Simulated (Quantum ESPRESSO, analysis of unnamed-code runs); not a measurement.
Some values are withheld and marked by numbers in brackets.

## Vibrations at B_Si in SiC (F-43m) from displaced atoms (Quantum ESPRESSO)

The cell holds 54 atoms: 26 Si, 27 C and 1 B. Cell: a = 9.288 Å, b = 9.288 Å, c = 9.288 Å, α = 60.0°, β = 60.0°, γ = 60.0°. It derives from SiC. Nearest the centre at fractional (0.333, 0.667, 0.667): B35 at 0.01 Å, C36 at 1.79 Å, C18 at 1.79 Å, C34 at 1.80 Å, C30 at 1.80 Å, Si23 at 3.05 Å, Si5 at 3.05 Å, Si31 at 3.05 Å. The cell carries charge −1.

- method: Quantum ESPRESSO plane-wave DFT, PBE, GBRV 1.5 PBE potentials; relaxation of all atoms of a defect supercell at fixed charge in a uniform background (and 2 further levels or steps)
- program: Quantum ESPRESSO 7.5 and analysis of the unnamed code runs 0.2.0
- settings of one run: cutoff 612.256 eV, 116 bands, valence C: 4.0, Si: 4.0, B: 3.0 e, potential kinds C: us, Si: us, B: us
- cost: 31 runs, 15 min in all on 4 MPI ranks of Arm Neoverse V1, shared host (the runs of this entry)
- notes: The cell carries charge −1 in a uniform background. Limits: harmonic modes at zero temperature, one cell at the zone centre, and PBE’s own bond lengths, which move frequencies by a few per cent; hydrogen in a bridge or a short hydrogen bond is strongly anharmonic, and modes on the outer displaced atoms depend on the cut.
- atoms displaced: 5
- highest modes: [1]
- highest mode lies on: 4 C atoms, share 0.76

Q: Give the missing entries.

[1] highest modes (Si26BC27 (B_Si)): 805 (3 modes), 744 (2 modes), 685 (4 modes), 592 cm⁻¹. The highest mode lies at 805 cm⁻¹, with a share of 0.76 on 4 C atoms.

[Hosts, paths, dates, database ids (printed as entryN), source tags and the programs' standing remarks are cut or masked in the printed files.]
